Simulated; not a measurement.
Entries from a set of simulations; values are calculated unless marked as measured.

### Structural relaxation of TaN, the end x = 1 of the rock-salt TiN-TaN line (64 atoms)

The cell holds 64 atoms: 32 Ta and 32 N. Its edges and angles: a = 9.342 Å, b = 8.635 Å, c = 8.635 Å, α = 90.0°, β = 90.0°, γ = 90.0°. It derives from TaN. rock-salt TiN-TaN: 64 atoms, 32 of 32 Ti sites given to Ta at random, cell and internal coordinates interpolated linearly between the end members (Vegard's rule), displaced by a Gaussian of 0.02 Å. Lattice constants are starting values near those of PBE; then relaxed.

| Property | Result |
| --- | --- |
| method | Kohn-Sham DFT, PBE, PAW (set soft_2), plane waves (and 2 further levels or steps) |
| program | unnamed code |
| settings of one run | cutoff 420 eV, 2×2×2 k-mesh, Fermi-Dirac occupations, smearing width 0.1 eV, threads 4, repeats 1×1×1, PAW set soft 2 |
| cost | 6 runs, 27 min in all on 4 threads of Arm Neoverse V1, shared host (the runs of this entry) |
| notes | The program’s warnings: near symmetry operation missed by atoms. The host structure and its lattice constant were typed by rule, without a check against the phase diagram. The levels lack spin–orbit coupling, which is large for the heavy elements here. |
| energy change in the relaxation | -102.9 meV/atom |
| r.m.s. displacement | 0.174 Å |
| largest displacement | 0.256 Å |
| free energy per atom | -5159.0277 eV/atom |
| density | 14.87 g/cm³ |
| pressure | -0.005942 GPa |
| r.m.s. force component | 0.00272 eV/Å |
| wall time of the 6 DFT runs | 27 min |

Relaxation lowers the energy by 103 meV/atom and moves atoms by 0.17 Å r.m.s.; the r.m.s. force component goes from 0.25 to 0.0027 eV/Å. Displacements are taken in the final cell, so they leave out its strain. By the final cutoffs no bond was broken or made. The cell grew by 0.8 % in volume.

[Hosts, paths, dates, database ids (printed as entryN), source tags and the programs' standing remarks are cut or masked in the printed files.]
